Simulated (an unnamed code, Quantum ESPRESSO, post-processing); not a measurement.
# honeycomb SnS, 1 layer against a metal electrode, part 3 of 5

Wanted: the capacitance of honeycomb SnS, 1 layer by the effective screening medium.

Quantum ESPRESSO 7.5; plane-wave DFT, LDA, GBRV ultrasoft pseudopotentials; geometry by the unnamed code with PAW datasets.

So far. Step 2 (Relaxation with the unnamed code): Little changed from the start: no atom moved by 0.005 Å and no cell edge by 0.1 %.

## (5) Self-consistent run

q2.in

```
&control
  prefix = 'q2'
  outdir = './out'
  pseudo_dir = './pseudo'
  calculation = 'scf'
  tprnfor = .true.
/
&system
  ibrav = 0
  nat = 2
  ntyp = 2
  ecutwfc = 40
  ecutrho = 200
  occupations = 'smearing'
  smearing = 'fd'
  degauss = 0.004
  assume_isolated = 'esm'
  esm_bc = 'bc3'
  tot_charge = 0.0
/
&electrons
  conv_thr = 1e-08
  mixing_beta = 0.4
  electron_maxstep = 120
  mixing_mode = 'local-TF'
  startingpot = 'file'
/
ATOMIC_SPECIES
  S   32.0600  s_lda_v1.4.uspp.F.UPF
  Sn  118.7100  sn_lda_v1.4.uspp.F.UPF
CELL_PARAMETERS angstrom
  3.75000000000482 0.00000000000000 0.00000000000000
  -1.87500000000241 3.24759526419582 0.00000000000000
  0.00000000000000 0.00000000000000 17.46000000000000
ATOMIC_POSITIONS crystal
  S   0.666666666667 0.333333333333 0.015463917514
  Sn  0.333333333333 0.666666666667 0.099083619714
K_POINTS automatic
  30 30 1 0 0 0
```

Command:

```
> cp -r out/q1.save out/q2.save
> OMP_NUM_THREADS=1 mpirun -n 4 pw.x -nk 4 -in q2.in > q2.out
```

Output:

```text
[banner, memory and clock lines left out]
Program PWSCF v.7.5 starts
[...]
Message from routine setup:
[...]
number of electrons       =        20.00
     number of Kohn-Sham states=           14
     kinetic-energy cutoff     =      40.0000  Ry
     charge density cutoff     =     200.0000  Ry
[...]
number of k points=    91  Fermi-Dirac smearing, width (Ry)=  0.0040
[...]
Dense  grid:    68429 G-vectors     FFT dimensions: (  32,  32, 150)
[...]
The initial density is read from file :
[...]
negative rho (up, down):  3.867E-05 0.000E+00
     Starting wfcs are   13 randomized atomic wfcs +    1 random wfcs
[...]
negative rho (up, down):  3.239E-05 0.000E+00
[...]
estimated scf accuracy    <       0.00460287 Ry
[...]
negative rho (up, down):  9.753E-05 0.000E+00
[...]
estimated scf accuracy    <       0.00221573 Ry
[...]
negative rho (up, down):  5.199E-05 0.000E+00
[...]
estimated scf accuracy    <       0.00019423 Ry
[...]
negative rho (up, down):  1.583E-05 0.000E+00
[...]
estimated scf accuracy    <       0.00004326 Ry
[...]
negative rho (up, down):  3.893E-07 0.000E+00
[...]
estimated scf accuracy    <       0.00002634 Ry
[...]
negative rho (up, down):  6.265E-08 0.000E+00
[...]
estimated scf accuracy    <       0.00001241 Ry
[...]
negative rho (up, down):  5.199E-07 0.000E+00
[...]
estimated scf accuracy    <       0.00000554 Ry
[...]
negative rho (up, down):  5.444E-05 0.000E+00
[...]
estimated scf accuracy    <       0.00000829 Ry
[...]
negative rho (up, down):  7.401E-06 0.000E+00
[...]
estimated scf accuracy    <       0.00000110 Ry
[...]
negative rho (up, down):  5.234E-06 0.000E+00
[...]
estimated scf accuracy    <       0.00000121 Ry
[...]
negative rho (up, down):  3.464E-05 0.000E+00
[...]
estimated scf accuracy    <       0.00000025 Ry
[...]
negative rho (up, down):  3.227E-05 0.000E+00
[...]
estimated scf accuracy    <       0.00000026 Ry
[...]
negative rho (up, down):  3.144E-05 0.000E+00
[...]
estimated scf accuracy    <       0.00000012 Ry
[...]
negative rho (up, down):  3.497E-05 0.000E+00
[...]
estimated scf accuracy    <       0.00000006 Ry
[...]
negative rho (up, down):  4.127E-05 0.000E+00
[...]
the Fermi energy is    -4.5799 ev
!    total energy              =    -183.01430188 Ry
     estimated scf accuracy    <          7.0E-09 Ry
     smearing contrib. (-TS)   =      -0.00000000 Ry
     internal energy E=F+TS    =    -183.01430188 Ry
[...]
one-electron contribution =   -3102.44561145 Ry
     hartree contribution      =    1554.22811588 Ry
     xc contribution           =     -50.69556876 Ry
     ewald contribution        =    1415.89876245 Ry
     convergence has been achieved in  15 iterations
     negative rho (up, down):  4.127E-05 0.000E+00
[...]
Total force =     0.021988     Total SCF correction =     0.000422
[...]
```

This step gave:

- Fermi energy: -4.580 eV
- vacuum line at the lower end of the cell, over the Fermi level: 5.703 eV
- slope of the potential above: -9.91e-6 eV/Å
- vacuum line at the upper end of the cell, over the Fermi level: 4.580 eV

The run needed 15 iterations to bring the estimated error under 1e-08 Ry.

The electrode's potential over the Fermi level goes from 2.139 to 4.580 eV, the far face's from 4.734 to 5.703 eV. The neutral sheet has a gap, in which the smearing places the Fermi level.

## (6) SCF with pw.x: charge 0.0183 e

q3.in is the input of step 5 with these lines changed:

```diff
@@ -1,3 +1,3 @@
 &control
-  prefix = 'q2'
+  prefix = 'q3'
   outdir = './out'
@@ -18,3 +18,3 @@
   esm_bc = 'bc3'
-  tot_charge = 0.0
+  tot_charge = 0.0183
 /
```

Command:

```
> cp -r out/q2.save out/q3.save
> OMP_NUM_THREADS=1 mpirun -n 4 pw.x -nk 4 -in q3.in > q3.out
```

Output:

```text
[banner, memory and clock lines left out]
Program PWSCF v.7.5 starts
[...]
Message from routine setup:
[...]
number of electrons       =        19.98
     number of Kohn-Sham states=           14
     kinetic-energy cutoff     =      40.0000  Ry
     charge density cutoff     =     200.0000  Ry
[...]
number of k points=    91  Fermi-Dirac smearing, width (Ry)=  0.0040
[...]
Dense  grid:    68429 G-vectors     FFT dimensions: (  32,  32, 150)
[...]
The initial density is read from file :
[...]
negative rho (up, down):  4.124E-05 0.000E+00
     Starting wfcs are   13 randomized atomic wfcs +    1 random wfcs
[...]
negative rho (up, down):  2.668E-05 0.000E+00
[...]
estimated scf accuracy    <       0.00424735 Ry
[...]
negative rho (up, down):  7.521E-05 0.000E+00
[...]
estimated scf accuracy    <       0.00207061 Ry
[...]
negative rho (up, down):  4.082E-05 0.000E+00
[...]
estimated scf accuracy    <       0.00018781 Ry
[...]
negative rho (up, down):  1.138E-05 0.000E+00
[...]
estimated scf accuracy    <       0.00003640 Ry
[...]
negative rho (up, down):  2.818E-07 0.000E+00
[...]
estimated scf accuracy    <       0.00002506 Ry
[...]
negative rho (up, down):  2.981E-08 0.000E+00
[...]
estimated scf accuracy    <       0.00001269 Ry
[...]
negative rho (up, down):  1.265E-07 0.000E+00
[...]
estimated scf accuracy    <       0.00000513 Ry
[...]
negative rho (up, down):  8.205E-05 0.000E+00
[...]
estimated scf accuracy    <       0.00000555 Ry
[...]
negative rho (up, down):  1.667E-05 0.000E+00
[...]
estimated scf accuracy    <       0.00000074 Ry
[...]
negative rho (up, down):  7.304E-06 0.000E+00
[...]
estimated scf accuracy    <       0.00000088 Ry
[...]
negative rho (up, down):  3.764E-05 0.000E+00
[...]
estimated scf accuracy    <       0.00000030 Ry
[...]
negative rho (up, down):  3.574E-05 0.000E+00
[...]
estimated scf accuracy    <       0.00000014 Ry
[...]
negative rho (up, down):  3.682E-05 0.000E+00
[...]
estimated scf accuracy    <       0.00000002 Ry
[...]
negative rho (up, down):  3.616E-05 0.000E+00
[...]
estimated scf accuracy    <       0.00000001 Ry
[...]
negative rho (up, down):  4.332E-05 0.000E+00
[...]
the Fermi energy is    -7.0413 ev
!    total energy              =    -183.00588997 Ry
     estimated scf accuracy    <          7.2E-09 Ry
     smearing contrib. (-TS)   =      -0.00034865 Ry
     internal energy E=F+TS    =    -183.00554132 Ry
[...]
one-electron contribution =   -3100.26806324 Ry
     hartree contribution      =    1552.05150663 Ry
     xc contribution           =     -50.68774716 Ry
     ewald contribution        =    1415.89876245 Ry
     convergence has been achieved in  15 iterations
     negative rho (up, down):  4.332E-05 0.000E+00
[...]
Total force =     0.021641     Total SCF correction =     0.000254
[...]
```

Read from the output:

- Fermi energy: -7.041 eV
- vacuum line at the lower end of the cell, over the Fermi level: 6.673 eV
- slope of the potential above: 0.2728 eV/Å
- vacuum line at the upper end of the cell, over the Fermi level: 7.042 eV

The electrode's potential over the Fermi level goes from 4.580 to 7.042 eV, the far face's from 5.703 to 6.673 eV. The neutral sheet has a gap, in which the smearing places the Fermi level.

## (7) Self-consistent run: charge 0.0365 e

q4.in is the input of step 6 with these lines changed:

```diff
@@ -1,3 +1,3 @@
 &control
-  prefix = 'q3'
+  prefix = 'q4'
   outdir = './out'
@@ -18,3 +18,3 @@
   esm_bc = 'bc3'
-  tot_charge = 0.0183
+  tot_charge = 0.0365
 /
```

Command:

```
> cp -r out/q3.save out/q4.save
> OMP_NUM_THREADS=1 mpirun -n 4 pw.x -nk 4 -in q4.in > q4.out
```

Output:

```text
[banner, memory and clock lines left out]
Program PWSCF v.7.5 starts
[...]
Message from routine setup:
[...]
number of electrons       =        19.96
     number of Kohn-Sham states=           14
     kinetic-energy cutoff     =      40.0000  Ry
     charge density cutoff     =     200.0000  Ry
[...]
number of k points=    91  Fermi-Dirac smearing, width (Ry)=  0.0040
[...]
Dense  grid:    68429 G-vectors     FFT dimensions: (  32,  32, 150)
[...]
The initial density is read from file :
[...]
negative rho (up, down):  4.328E-05 0.000E+00
     Starting wfcs are   13 randomized atomic wfcs +    1 random wfcs
[...]
negative rho (up, down):  2.946E-05 0.000E+00
[...]
estimated scf accuracy    <       0.00406234 Ry
[...]
negative rho (up, down):  9.159E-05 0.000E+00
[...]
estimated scf accuracy    <       0.00198489 Ry
[...]
negative rho (up, down):  6.882E-05 0.000E+00
[...]
estimated scf accuracy    <       0.00017515 Ry
[...]
negative rho (up, down):  2.532E-05 0.000E+00
[...]
estimated scf accuracy    <       0.00003474 Ry
[...]
negative rho (up, down):  4.656E-07 0.000E+00
[...]
estimated scf accuracy    <       0.00002510 Ry
[...]
negative rho (up, down):  2.622E-08 0.000E+00
[...]
estimated scf accuracy    <       0.00001235 Ry
[...]
negative rho (up, down):  1.967E-07 0.000E+00
[...]
estimated scf accuracy    <       0.00000484 Ry
[...]
negative rho (up, down):  8.280E-05 0.000E+00
[...]
estimated scf accuracy    <       0.00000466 Ry
[...]
negative rho (up, down):  1.655E-05 0.000E+00
[...]
estimated scf accuracy    <       0.00000065 Ry
[...]
negative rho (up, down):  8.965E-06 0.000E+00
[...]
estimated scf accuracy    <       0.00000080 Ry
[...]
negative rho (up, down):  4.111E-05 0.000E+00
[...]
estimated scf accuracy    <       0.00000025 Ry
[...]
negative rho (up, down):  3.759E-05 0.000E+00
[...]
estimated scf accuracy    <       0.00000013 Ry
[...]
negative rho (up, down):  3.997E-05 0.000E+00
[...]
estimated scf accuracy    <       0.00000002 Ry
[...]
negative rho (up, down):  3.825E-05 0.000E+00
[...]
estimated scf accuracy    <       0.00000001 Ry
[...]
negative rho (up, down):  4.510E-05 0.000E+00
[...]
the Fermi energy is    -8.5499 ev
!    total energy              =    -182.99546026 Ry
     estimated scf accuracy    <          8.8E-09 Ry
     smearing contrib. (-TS)   =      -0.00059329 Ry
     internal energy E=F+TS    =    -182.99486697 Ry
[...]
one-electron contribution =   -3098.08209063 Ry
     hartree contribution      =    1549.86827158 Ry
     xc contribution           =     -50.67981037 Ry
     ewald contribution        =    1415.89876245 Ry
     convergence has been achieved in  15 iterations
     negative rho (up, down):  4.510E-05 0.000E+00
[...]
Total force =     0.021042     Total SCF correction =     0.000333
[...]
```

Read from the output:

| Property | Result |
| --- | --- |
| Fermi energy | -8.550 eV |
| vacuum line at the lower end of the cell, over the Fermi level | 6.684 eV |
| slope of the potential above | 0.5441 eV/Å |
| vacuum line at the upper end of the cell, over the Fermi level | 8.551 eV |

The electrode's potential over the Fermi level goes from 7.042 to 8.551 eV, the far face's from 6.673 to 6.684 eV.

## (8) Ground state: charge 0.0731 e

q5.in is the input of step 7 with these lines changed:

```diff
@@ -1,3 +1,3 @@
 &control
-  prefix = 'q4'
+  prefix = 'q5'
   outdir = './out'
@@ -18,3 +18,3 @@
   esm_bc = 'bc3'
-  tot_charge = 0.0365
+  tot_charge = 0.0731
 /
```

Command:

```
> cp -r out/q4.save out/q5.save
> OMP_NUM_THREADS=1 mpirun -n 4 pw.x -nk 4 -in q5.in > q5.out
```

Output:

```text
[banner, memory and clock lines left out]
Program PWSCF v.7.5 starts
[...]
Message from routine setup:
[...]
number of electrons       =        19.93
     number of Kohn-Sham states=           14
     kinetic-energy cutoff     =      40.0000  Ry
     charge density cutoff     =     200.0000  Ry
[...]
number of k points=    91  Fermi-Dirac smearing, width (Ry)=  0.0040
[...]
Dense  grid:    68429 G-vectors     FFT dimensions: (  32,  32, 150)
[...]
The initial density is read from file :
[...]
negative rho (up, down):  4.502E-05 0.000E+00
     Starting wfcs are   13 randomized atomic wfcs +    1 random wfcs
[...]
negative rho (up, down):  5.359E-05 0.000E+00
[...]
estimated scf accuracy    <       0.01548453 Ry
[...]
negative rho (up, down):  2.959E-04 0.000E+00
[...]
estimated scf accuracy    <       0.00768600 Ry
[...]
negative rho (up, down):  2.524E-04 0.000E+00
[...]
estimated scf accuracy    <       0.00068315 Ry
[...]
negative rho (up, down):  1.257E-04 0.000E+00
[...]
estimated scf accuracy    <       0.00011933 Ry
[...]
negative rho (up, down):  7.682E-05 0.000E+00
[...]
estimated scf accuracy    <       0.00010847 Ry
[...]
negative rho (up, down):  1.578E-07 0.000E+00
[...]
estimated scf accuracy    <       0.00008652 Ry
[...]
negative rho (up, down):  4.131E-08 0.000E+00
[...]
estimated scf accuracy    <       0.00003347 Ry
[...]
estimated scf accuracy    <       0.00001890 Ry
[...]
negative rho (up, down):  1.444E-04 0.000E+00
[...]
estimated scf accuracy    <       0.00001357 Ry
[...]
negative rho (up, down):  3.814E-05 0.000E+00
[...]
estimated scf accuracy    <       0.00001261 Ry
[...]
negative rho (up, down):  5.408E-05 0.000E+00
[...]
estimated scf accuracy    <       0.00000107 Ry
[...]
negative rho (up, down):  5.513E-05 0.000E+00
[...]
estimated scf accuracy    <       0.00000466 Ry
[...]
negative rho (up, down):  1.546E-05 0.000E+00
[...]
estimated scf accuracy    <       0.00000292 Ry
[...]
negative rho (up, down):  1.438E-05 0.000E+00
[...]
estimated scf accuracy    <       0.00000058 Ry
[...]
negative rho (up, down):  2.686E-05 0.000E+00
[...]
estimated scf accuracy    <       0.00000041 Ry
[...]
negative rho (up, down):  4.156E-05 0.000E+00
[...]
estimated scf accuracy    <       0.00000055 Ry
[...]
negative rho (up, down):  4.963E-05 0.000E+00
[...]
estimated scf accuracy    <       0.00000003 Ry
[...]
negative rho (up, down):  4.693E-05 0.000E+00
[...]
estimated scf accuracy    <       0.00000008 Ry
[...]
negative rho (up, down):  4.894E-05 0.000E+00
[...]
estimated scf accuracy    <       0.00000005 Ry
[...]
negative rho (up, down):  4.692E-05 0.000E+00
[...]
estimated scf accuracy    <       0.00000002 Ry
[...]
negative rho (up, down):  4.798E-05 0.000E+00
[...]
the Fermi energy is   -11.5826 ev
!    total energy              =    -182.96838575 Ry
     estimated scf accuracy    <          7.4E-09 Ry
     smearing contrib. (-TS)   =      -0.00097950 Ry
     internal energy E=F+TS    =    -182.96740624 Ry
[...]
one-electron contribution =   -3093.63010373 Ry
     hartree contribution      =    1545.42723223 Ry
     xc contribution           =     -50.66329719 Ry
     ewald contribution        =    1415.89876245 Ry
     convergence has been achieved in  21 iterations
     negative rho (up, down):  4.798E-05 0.000E+00
[...]
Total force =     0.019882     Total SCF correction =     0.000315
[...]
```

Read from the output:

* Fermi energy: -11.58 eV
* vacuum line at the lower end of the cell, over the Fermi level: 6.665 eV
* slope of the potential above: 1.090 eV/Å
* vacuum line at the upper end of the cell, over the Fermi level: 11.58 eV

The electrode's potential over the Fermi level goes from 8.551 to 11.585 eV, the far face's from 6.684 to 6.665 eV.

Gauss's law asks for a slope of 180.95 q/A = 1.086 eV/Å in the gap; the run gives 1.090.

Each curve counts from the Fermi level of its own run.

The runs together. Table of potential energy by z:

```csv
z (Å),potential at -0.0183 e (eV),potential at 0 e (eV),potential at 0.0183 e (eV),potential at 0.0365 e (eV),potential at 0.0731 e (eV)
-8.5,4.73,5.70,6.67,6.68,6.67
-8.0,4.73,5.70,6.67,6.68,6.67
-7.5,4.73,5.70,6.67,6.68,6.67
-7.0,4.73,5.70,6.67,6.68,6.67
-6.5,4.73,5.70,6.67,6.68,6.67
-6.0,4.73,5.70,6.67,6.68,6.67
-5.5,4.73,5.70,6.67,6.68,6.67
-5.0,4.73,5.70,6.67,6.68,6.67
-4.5,4.73,5.70,6.67,6.68,6.67
-4.0,4.73,5.70,6.67,6.68,6.66
-3.5,4.73,5.70,6.67,6.68,6.66
-3.0,4.73,5.70,6.67,6.68,6.66
-2.5,4.73,5.70,6.67,6.68,6.66
-2.0,4.70,5.67,6.64,6.65,6.63
-1.5,4.58,5.55,6.52,6.53,6.51
-1.0,3.99,4.96,5.93,5.94,5.92
-0.5,1.25,2.22,3.19,3.20,3.19
0.0,-7.29,-6.32,-5.34,-5.32,-5.32
0.5,-9.44,-8.48,-7.50,-7.48,-7.48
1.0,-6.82,-5.86,-4.88,-4.87,-4.87
1.5,-12.2,-11.2,-10.3,-10.2,-10.2
2.0,-11.4,-10.4,-9.42,-9.40,-9.39
2.5,-3.11,-2.13,-1.14,-1.11,-1.09
3.0,1.66,2.67,3.69,3.76,3.86
3.5,2.97,4.05,5.14,5.28,5.54
4.0,3.25,4.43,5.63,5.88,6.36
4.5,3.24,4.54,5.86,6.23,6.97
5.0,3.14,4.57,6.02,6.52,7.52
5.5,3.01,4.58,6.16,6.80,8.07
6.0,2.88,4.58,6.30,7.07,8.62
6.5,2.75,4.58,6.43,7.34,9.16
7.0,2.61,4.58,6.57,7.61,9.71
7.5,2.47,4.58,6.71,7.88,10.2
8.0,2.34,4.58,6.84,8.15,10.8
8.5,2.20,4.58,6.98,8.42,11.3
```

## (9) Potential against charge, and the capacitance

Table of electrode's potential less the Fermi level by charge of the slab:

```csv
charge of the slab (1e13 e/cm²),electrode's potential less the Fermi level (eV)
-1.50,2.14
0.00,4.58
1.50,7.04
3.00,8.55
6.00,11.6
```

Slopes between neighbouring charges; a slope that includes zero charge spans the gap. Table of differential capacitance by charge of the slab:

```csv
charge of the slab (1e13 e/cm²),differential capacitance (μF/cm²)
-0.75,0.986
0.75,0.978
2.25,1.59
4.50,1.59
```

(Part 3 of 5 ends here.)

[Logs are printed without paths, hosts, clocks, repeated set-up lines and the standing remarks that a program may print on its own settings, such as how far it seeks lower states.]

[Hosts, paths, dates, database ids (printed as entryN), source tags and the programs' standing remarks are cut or masked in the printed files.]

[Maps of the electrostatic potential energy from the unnamed code leave out the sawtooth potential of an applied field or a dipole correction, so their vacuum need not be flat; planar profiles and work functions include it.]
